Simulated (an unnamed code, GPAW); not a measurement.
# STM contrast on V2CS2 MXene under V2NO2 MXene, AB

Wanted: filled- and empty-state images of V2CS2 MXene under V2NO2 MXene, AB, with its work function.

Program: GPAW 26.7.0 and the unnamed code. Level of theory: unnamed-code plane waves; layer without images along its normal, relaxation of atoms and in-plane cell, with D3(BJ) dispersion; PAW set soft_1, in the first sound run; inputs show where later runs differ. Results are calculated unless marked as measured.

**1. Set-up**

The cell holds 10 atoms: 2 S, 4 V, 1 C, 2 O and 1 N. Its edges and angles: a = 2.976 Å, b = 2.976 Å, c = 31.285 Å, α = 90.0°, β = 90.0°, γ = 120.0°. Regions: layer 1: V2CS2 MXene, 5 atoms (2 S, 2 V and 1 C); layer 2: V2NO2 MXene, 5 atoms (2 O, 2 V and 1 N). Vacuum lies along c.

**2. Relaxation**

Forces are removed first; all later runs use this geometry.

Input file input.yaml:

```yaml
crystal:
  lattice:
    - [2.976402, 0.0, 0.0]
    - [-1.488201, 2.5776397439, 0.0]
    - [0.0, 0.0, 31.2845993337]
  atoms:
    - { symbol: S, position: [0.3333333333, 0.6666666667, 0.2876814852] }
    - { symbol: V, position: [0.6666666667, 0.3333333333, 0.3417949897], spin: 2.0 }
    - { symbol: C, position: [0.0, 0.0, 0.3797854052] }
    - { symbol: V, position: [0.3333333333, 0.6666666667, 0.4177758207], spin: 2.0 }
    - { symbol: S, position: [0.6666666667, 0.3333333333, 0.4718893252] }
    - { symbol: O, position: [0.6666666667, 0.3333333333, 0.5661849231] }
    - { symbol: V, position: [0.0, 0.0, 0.6021630888], spin: 2.0 }
    - { symbol: "N", position: [0.3333333333, 0.6666666667, 0.639251719] }
    - { symbol: V, position: [0.6666666667, 0.3333333333, 0.6763403491], spin: 2.0 }
    - { symbol: O, position: [0.0, 0.0, 0.7123185148] }
  periodic: [true, true, false]
magnetization:
  spin_polarized: true
kpoints:
  mp_grid: { grid: [12, 12, 1] }
hamiltonian:
  xc: pbe
  dispersion: d3bj
  pseudopotentials: { kind: paw, paw: { folder: soft_1 } }
scf:
  occupations: { method: fermi_dirac, width: 0.05 }
relax:
  f_tol: 0.01
  max_steps: 90
  cell: {}
```

Command:

```sh
> dft run input.yaml --threads 4 --pin off --max-ram 8192MiB --backend cpu --events-out ev --progress --plain --runs-dir out
```

Numbers of over 12 decimals in the logs are rounded to 6 here.

The program printed:

```text
Warning: crystal.periodic: the lattice vector that does not repeat stood 0.000° off the slab's normal, 31.285 Å along it as the deck builds it. The run solves the slab on a vector along the normal, 50.369 Å long, with every atom where it was (on the deck's vector they left 18.00 Å outside them, and the widest stretch free of ions among them is 2.95 Å). A fractional position that the run reports is one of the run's ce [...]
crystal.periodic: the lattice vector that does not repeat stood 0.000° off the slab's normal, 31.285 Å along it as the deck builds it. The run solves the slab on a vector along the normal, 50.369 Å long, with every atom where it was (on the deck's vector they left 18.00 Å outside them, and the widest stretch free of ions among them is 2.95 Å). A fractional position that the run reports is one of the run's cell, which [...]
Engine: dft, aarch64-unknown-linux-gnu
Pseudopotentials: kind: paw
Pseudopotential: S, paw, valence charge 6, recommended cutoff 420 eV (normal), soft_1/S.paw
Pseudopotential: V, paw, valence charge 13, recommended cutoff 420 eV (normal), soft_1/V.paw
Pseudopotential: C, paw, valence charge 4, recommended cutoff 420 eV (normal), soft_1/C.paw
Pseudopotential: O, paw, valence charge 6, recommended cutoff 420 eV (normal), soft_1/O.paw
Pseudopotential: N, paw, valence charge 5, recommended cutoff 420 eV (normal), soft_1/N.paw
Functional definition: PBE
  parameter kappa = 0.804
  parameter beta = 0.066725
  exchange = pbe_x(kappa = kappa, mu = beta*pi^2/3)
  correlation = pbe_c(beta = beta)
Crystal: 10 atoms, lattice volume = 386.437 Å³
Basis set: ecut = 420 eV, 7393 PW (Γ), exchange–correlation on 40×40×720 points (8 copies of the dense FFT grid, shifted against one another)
Bands: 57, of which v1, the nominal top of the filled ones, is band 43 counted from 1 (42 counted from 0)
Symmetry: 6 space group operations
Space group: P3m1 (ITA 156), of the structure as read, at distance tolerance 7.3e-5 Å
Magnetic group: BNS 156.49 (UNI 1279), of the structure as read, at distance tolerance 7.3e-5 Å
k-points: 19 of 144 (time reversal used)
Non-local potential: S, projectors of the file, l = 0: 2, l = 1: 2, l = 2: 1
Non-local potential: V, projectors of the file, l = 0: 3, l = 1: 2, l = 2: 3, l = 3: 1
Non-local potential: C, projectors of the file, l = 0: 2, l = 1: 2, l = 2: 1
Non-local potential: O, projectors of the file, l = 0: 2, l = 1: 2, l = 2: 1
Non-local potential: N, projectors of the file, l = 0: 2, l = 1: 2, l = 2: 1
PAW form: soft (Blöchl's): semilocal exchange-correlation on the pseudo side does not see the compensation charge
PAW one-centre angular grid: S, 110 points (default); XC on 64 Gauss nodes
PAW one-centre angular grid: V, 590 points (default); XC on 64 Gauss nodes
PAW one-centre angular grid: C, 110 points (default); XC on 64 Gauss nodes
PAW one-centre angular grid: O, 110 points (default); XC on 64 Gauss nodes
PAW one-centre angular grid: N, 110 points (default); XC on 64 Gauss nodes
Starting moments: Σ|m| = 8 μB on 4 of 10 sites
Initial wavefunctions: pseudopotential atomic-orbital guess
Functional: x = pbe(κ = 0.804, μ = 0.219515), c = pbe(β = 0.066725)
SCF iter   1: F=—  HF=-15241.589722 eV  |F-HF|=—  |Δ(HF+E_count)|=         —  Δρ=5.85e-2 (↑5.85e-2 ↓4.00e-2)  dr2=4.46e1  dr2_m=2.16e0  M=3.987 μB ∫|m|=5.077 μB  β_m=0.30  ethr=3.10e-3  ⟨swp⟩=14.3  Hψ=15042  notcnv=0
Mixer restart at iter 1: flushing history
preconditioner: auto → LDOS  [metal: Δε(μ)=0.003 eV  Ē_g=9.529 eV  σ=0.050 eV  W_gap=0.02  n_scr=32 (ndim 8)  ℏωp=13.8 eV  f_vac=0.671  D(μ)=7.70/eV (n_scr^D=30)]
spin=Collinear: LDOS preconditioning applied to the charge; magnetization (m = ρ↑ − ρ↓) channel mixes plain (no charge-response kernel on spin).
SCF iter   2: F=—  HF=-15234.852446 eV  |F-HF|=—  |Δ(HF+E_count)|=    6.74e0  Δρ=3.67e-2 (↑3.67e-2 ↓2.40e-2)  dr2=1.73e1  dr2_m=1.15e0  M=3.696 μB ∫|m|=4.940 μB  β_m=0.48  ethr=3.10e-3  ⟨swp⟩=4.7  Hψ=5754  notcnv=0  defer=132
SCF iter   3: F=—  HF=-15232.460488 eV  |F-HF|=—  |Δ(HF+E_count)|=    2.39e0  Δρ=1.10e-2 (↑1.10e-2 ↓9.22e-3)  dr2=1.82e0  dr2_m=2.71e-1  M=3.113 μB ∫|m|=4.323 μB  β_m=0.64  ethr=3.10e-3  ⟨swp⟩=4.1  Hψ=5140  notcnv=0  defer=136
SCF iter   4: F=—  HF=-15232.832602 eV  |F-HF|=—  |Δ(HF+E_count)|=   3.72e-1  Δρ=7.28e-3 (↑7.28e-3 ↓5.59e-3)  dr2=3.43e-1  dr2_m=1.42e-1  M=2.328 μB ∫|m|=3.415 μB  β_m=0.82  ethr=2.14e-3  ⟨swp⟩=2.9  Hψ=3491  notcnv=0  defer=123
SCF iter   5: F=—  HF=-15232.994439 eV  |F-HF|=—  |Δ(HF+E_count)|=   1.62e-1  Δρ=5.42e-3 (↑5.42e-3 ↓5.06e-3)  dr2=2.93e-2  dr2_m=9.62e-2  M=1.878 μB ∫|m|=2.824 μB  β_m=0.73  ethr=4.04e-4  ⟨swp⟩=2.8  Hψ=3715  notcnv=0  defer=123
SCF iter   6: F=—  HF=-15233.295432 eV  |F-HF|=—  |Δ(HF+E_count)|=         —  Δρ=7.26e-3 (↑7.26e-3 ↓6.97e-3)  dr2=1.28e-1  dr2_m=1.74e-1  M=0.632 μB ∫|m|=0.895 μB  β_m=0.91  ethr=3.45e-5  ⟨swp⟩=3.4  Hψ=5634  notcnv=0  defer=124
SCF iter   7: F=—  HF=-15233.297798 eV  |F-HF|=—  |Δ(HF+E_count)|=   2.37e-3  Δρ=5.80e-3 (↑5.17e-3 ↓5.80e-3)  dr2=1.92e-1  dr2_m=1.02e-1  M=0.059 μB ∫|m|=0.412 μB  β_m=0.96  ethr=3.45e-5  ⟨swp⟩=4.4  Hψ=5646  notcnv=0  defer=79
SCF iter   8: F=—  HF=-15233.294717 eV  |F-HF|=—  |Δ(HF+E_count)|=   3.08e-3  Δρ=4.59e-3 (↑4.59e-3 ↓3.94e-3)  dr2=5.78e-2  dr2_m=5.52e-2  M=0.373 μB ∫|m|=0.497 μB  β_m=0.86  ethr=3.45e-5  ⟨swp⟩=3.7  Hψ=5683  notcnv=0  defer=73
SCF iter   9: F=—  HF=-15233.289236 eV  |F-HF|=—  |Δ(HF+E_count)|=   5.48e-3  Δρ=2.82e-3 (↑2.82e-3 ↓2.54e-3)  dr2=2.09e-3  dr2_m=2.51e-2  M=0.202 μB ∫|m|=0.427 μB  β_m=0.93  ethr=3.45e-5  ⟨swp⟩=2.6  Hψ=4215  notcnv=0  defer=73
SCF iter  10: F=—  HF=-15233.298581 eV  |F-HF|=—  |Δ(HF+E_count)|=   9.34e-3  Δρ=3.27e-3 (↑3.23e-3 ↓3.27e-3)  dr2=5.20e-3  dr2_m=3.72e-2  M=0.030 μB ∫|m|=0.740 μB  β_m=0.93  ethr=2.46e-6  ⟨swp⟩=4.0  Hψ=5798  notcnv=0  defer=73
SCF iter  11: F=—  HF=-15233.292143 eV  |F-HF|=—  |Δ(HF+E_count)|=   6.44e-3  Δρ=2.72e-3 (↑2.61e-3 ↓2.72e-3)  dr2=2.03e-3  dr2_m=2.50e-2  M=0.071 μB ∫|m|=0.520 μB  β_m=0.96  ethr=2.46e-6  ⟨swp⟩=2.9  Hψ=3974  notcnv=0  defer=71
SCF iter  12: F=—  HF=-15233.285529 eV  |F-HF|=—  |Δ(HF+E_count)|=   6.61e-3  Δρ=1.38e-3 (↑1.31e-3 ↓1.38e-3)  dr2=1.33e-2  dr2_m=5.54e-3  M=0.065 μB ∫|m|=0.231 μB  β_m=0.98  ethr=2.38e-6  ⟨swp⟩=3.1  Hψ=4841  notcnv=0  defer=72
SCF iter  13: F=—  HF=-15233.286689 eV  |F-HF|=—  |Δ(HF+E_count)|=   1.16e-3  Δρ=1.76e-3 (↑1.76e-3 ↓1.74e-3)  dr2=1.17e-2  dr2_m=1.07e-2  M=0.068 μB ∫|m|=0.307 μB  β_m=0.84  ethr=2.38e-6  ⟨swp⟩=2.9  Hψ=5014  notcnv=0  defer=72
[...]
relax step   7: F+E_penalty+E_count = -15234.09199363 eV  Δ(F+E_penalty+E_count) = -1.062e-4 eV  max|allowed force component| = 3.165e-3 eV/Å  Δτ_max = 0.0054 Å  P = +0.003 N/m  Ω = 382.680 Å³  energy of the carried Pulay correction = +2.577e-3 eV  fix = [c, alpha, beta]  reactions: c +0.000 N/m  (6 SCF iters, dr2 threshold 1.43e-7 eV, accepted)
Initial wavefunctions: pseudopotential atomic-orbital guess (no wavefunctions were taken with the density)
iter 1 solved again at ethr=3.02e-7 eV; its pass at ethr=3.10e-3 eV (dr2=2.57e-4 eV) is discarded
SCF iter   1: F=—  HF=-15234.089260 eV  |F-HF|=—  |Δ(HF+E_count)|=         —  Δρ=1.70e-5 (↑1.63e-5 ↓1.70e-5)  dr2=4.74e-6  dr2_m=1.01e-7  M=-0.007 μB ∫|m|=2.260 μB  β_m=0.65  ethr=3.02e-7  ⟨swp⟩=6.6  Hψ=25818  notcnv=0
preconditioner: auto → LDOS  [metal: Δε(μ)=0.001 eV  Ē_g=8.312 eV  σ=0.050 eV  W_gap=0.01  n_scr=28 (ndim 8)  ℏωp=13.8 eV  f_vac=0.687  D(μ)=6.33/eV (n_scr^D=26)]
spin=Collinear: LDOS preconditioning applied to the charge; magnetization (m = ρ↑ − ρ↓) channel mixes plain (no charge-response kernel on spin).
SCF iter   2: F=—  HF=-15234.089317 eV  |F-HF|=—  |Δ(HF+E_count)|=   5.64e-5  Δρ=7.47e-6 (↑7.21e-6 ↓7.47e-6)  dr2=6.25e-7  dr2_m=8.08e-10  M=-0.007 μB ∫|m|=2.261 μB  β_m=0.56  ethr=5.58e-9  ⟨swp⟩=3.6  Hψ=5272  notcnv=0
SCF iter   3: F=—  HF=-15234.089317 eV  |F-HF|=—  |Δ(HF+E_count)|=   6.20e-8  Δρ=2.59e-6 (↑2.51e-6 ↓2.59e-6)  dr2=2.10e-7  dr2_m=1.05e-8  M=-0.007 μB ∫|m|=2.261 μB  β_m=0.63  ethr=7.35e-10  ⟨swp⟩=2.5  Hψ=3287  notcnv=0
SCF iter   4: F=—  HF=-15234.089317 eV  |F-HF|=—  |Δ(HF+E_count)|=   2.05e-7  Δρ=1.33e-6 (↑1.33e-6 ↓1.33e-6)  dr2=1.68e-8  dr2_m=9.81e-10  M=-0.007 μB ∫|m|=2.261 μB  β_m=0.61  ethr=2.47e-10  ⟨swp⟩=2.3  Hψ=2936  notcnv=0
SCF iter   5: F=—  HF=-15234.089317 eV  |F-HF|=—  |Δ(HF+E_count)|=   1.02e-7  Δρ=4.80e-7 (↑4.56e-7 ↓4.80e-7)  dr2=2.45e-9  dr2_m=1.23e-10  M=-0.007 μB ∫|m|=2.261 μB  β_m=0.60  ethr=1.97e-11  ⟨swp⟩=3.6  Hψ=4512  notcnv=0
SCF iter   6: F=—  HF=-15234.089317 eV  |F-HF|=—  |Δ(HF+E_count)|=   3.45e-8  Δρ=1.38e-7 (↑1.11e-7 ↓1.38e-7)  dr2=2.68e-10  dr2_m=3.34e-11  M=-0.007 μB ∫|m|=2.261 μB  β_m=0.60  ethr=2.88e-12  ⟨swp⟩=3.2  Hψ=4688  notcnv=0
SCF iter   7: F=—  HF=-15234.089317 eV  |F-HF|=—  |Δ(HF+E_count)|=  4.95e-10  Δρ=9.32e-8 (↑8.01e-8 ↓9.32e-8)  dr2=1.19e-10  dr2_m=8.62e-12  M=-0.007 μB ∫|m|=2.261 μB  β_m=0.65  ethr=1.00e-12  ⟨swp⟩=2.5  Hψ=3391  notcnv=0
SCF iter   8: F=—  HF=-15234.089317 eV  |F-HF|=—  |Δ(HF+E_count)|=  1.24e-10  Δρ=3.94e-8 (↑3.12e-8 ↓3.94e-8)  dr2=2.01e-11  dr2_m=9.27e-13  M=-0.007 μB ∫|m|=2.261 μB  β_m=0.73  ethr=1.00e-12  ⟨swp⟩=1.4  Hψ=2455  notcnv=0
SCF iter   9: F=—  HF=-15234.089317 eV  |F-HF|=—  |Δ(HF+E_count)|=  1.33e-10  Δρ=6.68e-9 (↑6.68e-9 ↓6.04e-9)  dr2=7.75e-13  dr2_m=5.64e-14  M=-0.007 μB ∫|m|=2.261 μB  β_m=0.78  ethr=1.00e-12  ⟨swp⟩=1.5  Hψ=2352  notcnv=0
SCF iter  10: F=-15234.089317 eV  HF=-15234.089317 eV  |F-HF|=1.18e-10  |Δ(HF+E_count)|=  2.95e-10  Δρ=1.99e-8 (↑1.96e-8 ↓1.99e-8)  dr2=5.93e-12  dr2_m=6.21e-14  M=-0.007 μB ∫|m|=2.261 μB  ethr=1.00e-12  ⟨swp⟩=8.4  Hψ=13515  notcnv=0
the starting moments were not kept: 1 of 4 ended reversed and 1 kept their direction, counting a site from 0.1 of the cell's largest site moment. The largest reversed, site 6 (counted from 0, in the order of the report's site_moments_mub), started with +2.0 μB and closes at -8.3e-1 μB in its sphere. The net magnetisation is 7.1e-3 μB in size, at most 0.1 of the 8 μB that the starting moments add up to as vectors.
SCF 8 converged in 10 iterations: F = -15234.089317 eV  dr2 = 5.93e-12
relax step   8: F+E_penalty+E_count = -15234.08931710 eV  Δ(F+E_penalty+E_count) = +2.677e-3 eV  max|allowed force component| = 3.169e-3 eV/Å  Δτ_max = 0.0000 Å  P = -0.006 N/m  Ω = 382.680 Å³  fix = [c, alpha, beta]  reactions: c -0.000 N/m  stress off target by 6.17e-3 N/m on what of the cell is left free  SCF on the basis re-selected at this cell (its energy is not comparable with the rows above)  (10 SCF iters)
basis re-selected at this cell: Δ(F+E_penalty+E_count) = +2.677e-3 eV, ΔP = -0.009 N/m vs the last step (what re-selecting the basis moved, of the pressure what is left beyond the Pulay correction that the steps carried, after the strain that the cell walked since its last selection, with what the two solves' SCF thresholds leave and, on support functions, any second-order correction that the steps lacked; it is no m [...]
SCF converged after 10 iterations
Magnetization: -0.0071 μB (42.4964 up, 42.5036 down)
Absolute magnetization: 2.2604 μB (∫|ρ↑−ρ↓|, with the PAW one-centre terms)
Spin contamination: 0.7996 ħ² per cell (⟨S²⟩ above its minimum at these occupations)
Per-site moments (μB) at R_I (Å): [(-4.546587210780098e-5, 0.966661), (-0.000834831, 0.839218), (-7.834637013993746e-5, 0.839218), (-0.00118311, 0.839438), (0.00124485, 0.965744), (0.0056832, 0.804106), (-0.831345, 0.804106), (-0.000525175, 0.858709), (0.827344, 0.802900), (-0.00480802, 0.802900)]
Free energy (F): -15234.089317 eV
Harris-Foulkes:  -15234.089317 eV  (|F-HF|=1.18e-10)
Internal energy: -15234.038936 eV  (E = F + TS)
E sigma→0 (E₀):  -15234.064126 eV
Entropy (-TS):   -0.050381 eV (-5.038 meV/atom)
Fermi energy:    -5.658421 eV
--- Per-component energies (eV) ---
  E_band       = -2282.163810
  E_kinetic    = 1951.292800
  E_local      = -667546.889886  (includes V_loc(G=0)·N_el)
  E_nonlocal   = 551.970208
  E_hartree    = 332404.407485
  E_xc         = -891.537283
  E_vxc        = -1068.994250  (∫ρ·V_xc dr)
  E_paw        = -6269.229640  (= ΣΔE_a)
  E_vpaw       = -978.364387  (= ΣTr[D̂ρ^β])
  E_aug_tail   = 0.006644  (compensation charges beyond the density's cutoff)
  E_ewald      = 324569.223951
  E_disp       = -3.283214  (pairwise vdW)
  E_smearing   = -0.050381  (= −TS)
  E_closure    = -0.000000  (closes the sum)
  Σ components = -15234.089317   (vs F -15234.089317, Δ=0.00e0)
--- Forces (eV/Å), atoms counted from 1 ---
  atom   1  S     -0.00000000    -0.00000000    -0.00027551
  atom   2  V      0.00000000    -0.00000000     0.00018420
  atom   3  C      0.00000000     0.00000000     0.00057576
  atom   4  V      0.00000000     0.00000000     0.00031116
  atom   5  S      0.00000000     0.00000000     0.00097704
  atom   6  O      0.00000000     0.00000000    -0.00105580
  atom   7  V      0.00000000     0.00000000    -0.00081963
  atom   8  N      0.00000000     0.00000000     0.00316874
  atom   9  V      0.00000000    -0.00000000    -0.00210591
  atom  10  O      0.00000000    -0.00000000    -0.00096039
  max |Σ_I F_I| component: 3.21e-7 eV/Å
--- 2D stress c σ (N/m, compression-positive) ---
       -0.006169       0.000000       0.000000
       -0.000000      -0.006169      -0.000000
        0.000000      -0.000000      -0.000000
  P = ½ c Tr σ = -0.0062 N/m
--- Relaxed structure (7 steps of the walk, 7 accepted, 1 SCFs on fresh bases) ---
  F+E_penalty+E_count = -15234.08931710 eV   max|allowed force component| = 3.169e-3 eV/Å   (the final SCF, on the basis selected at the relaxed cell)
  cell:  # Å, volume = 382.6800 Å³
    - [2.961898, 0, 0]
    - [-1.480949, 2.565079, 0]
    - [0, 0, 50.369199]
  atoms:
    - { symbol: S, position: [0.333333, 0.666667, 0.184162] }
    - { symbol: V, position: [0.666667, 0.333333, 0.215973] }
    - { symbol: C, position: [3.109984265152044e-17, 1.8318679905604225e-17, 0.237855] }
    - { symbol: V, position: [0.333333, 0.666667, 0.259756] }
    - { symbol: S, position: [0.666667, 0.333333, 0.291503] }
    - { symbol: O, position: [0.666667, 0.333333, 0.352926] }
    - { symbol: V, position: [2.1400450720579736e-17, 1.8318679905604413e-17, 0.371504] }
    - { symbol: N, position: [0.333333, 0.666667, 0.395073] }
    - { symbol: V, position: [0.666667, 0.333333, 0.418720] }
    - { symbol: O, position: [1.5445778221432966e-17, 1.831867990560441e-17, 0.437177] }
```

Wall time 4.4 min (4 threads of Arm Neoverse V1, shared host); peak memory 1.2 GiB; 17 min of CPU time.

Step by step:

```
step  energy less that of the first step (eV)  largest force component (eV/Å)  volume (Å³)
   1                                   0.0000                          2.3493       386.44
   2                                  -0.6486                          1.0476       389.68
   3                                  -0.7612                          0.3305       379.76
   4                                  -0.7716                          0.3056       380.79
   5                                  -0.7792                          0.0764       382.16
   6                                  -0.7794                          0.0479       382.62
   7                                  -0.7795                          0.0032       382.68
  8*                                  -0.7768                          0.0032       382.68
```

Relaxation steps marked * repeat the geometry before them on a plane-wave basis chosen anew for their cell, so energy and pressure can jump there.

Forces are held to the 6 operations that the run works with; a distortion that breaks them can't arise in this run.

```csv
cell as run,before,after,change
a (Å),2.976,2.962,-0.5 %
b (Å),2.976,2.962,-0.5 %
```

The atoms that moved most (Å, along periodic axes as changes of fractional coordinates times the final cell, across vacuum about the mean position):

```
atom     dx     dy      dz  length
  S1  0.000  0.000   0.276   0.276
 O10  0.000  0.000  -0.264   0.264
  V2  0.000  0.000   0.185   0.185
  V7  0.000  0.000  -0.126   0.126
  N8  0.000  0.000  -0.099   0.099
  C3  0.000  0.000   0.099   0.099
  S5  0.000  0.000  -0.080   0.080
  V9  0.000  0.000  -0.068   0.068
```

Final coordinates:

```cif
data_structure
_symmetry_space_group_name_H-M 'P 1'
_symmetry_Int_Tables_number 1
_cell_length_a 2.9619
_cell_length_b 2.9619
_cell_length_c 50.3692
_cell_angle_alpha 90.000
_cell_angle_beta 90.000
_cell_angle_gamma 120.000
_cell_volume 382.68
loop_
_atom_site_label
_atom_site_type_symbol
_atom_site_fract_x
_atom_site_fract_y
_atom_site_fract_z
_atom_site_occupancy
S1 S 0.33333 0.66667 0.18416 1
V2 V 0.66667 0.33333 0.21597 1
C3 C 0.00000 0.00000 0.23785 1
V4 V 0.33333 0.66667 0.25976 1
S5 S 0.66667 0.33333 0.29150 1
O6 O 0.66667 0.33333 0.35293 1
V7 V 0.00000 0.00000 0.37150 1
N8 N 0.33333 0.66667 0.39507 1
V9 V 0.66667 0.33333 0.41872 1
O10 O 0.00000 0.00000 0.43718 1
```

This step gave:

* free energy: -15234.0893 eV
* smearing term TS: 0.05038 eV
* magnetization: -0.007107 μB
* absolute magnetization: 2.260 μB
* symmetry operations: 6

Site moment by atom:

| atom | site moment (μB) |
| --- | --- |
| S1 | 0.000 |
| V2 | -0.001 |
| C3 | 0.000 |
| V4 | -0.001 |
| S5 | 0.001 |
| O6 | 0.006 |
| V7 | -0.831 |
| N8 | -0.001 |
| V9 | 0.827 |
| O10 | -0.005 |

The relaxation lowered the energy of the cell by 0.777 eV.

[end of part 1 of 3]

[Logs are printed without paths, hosts, clocks, repeated set-up lines and the standing remarks that a program may print on its own settings, such as how far it seeks lower states.]

[Hosts, paths, dates, database ids (printed as entryN), source tags and the programs' standing remarks are cut or masked in the printed files.]
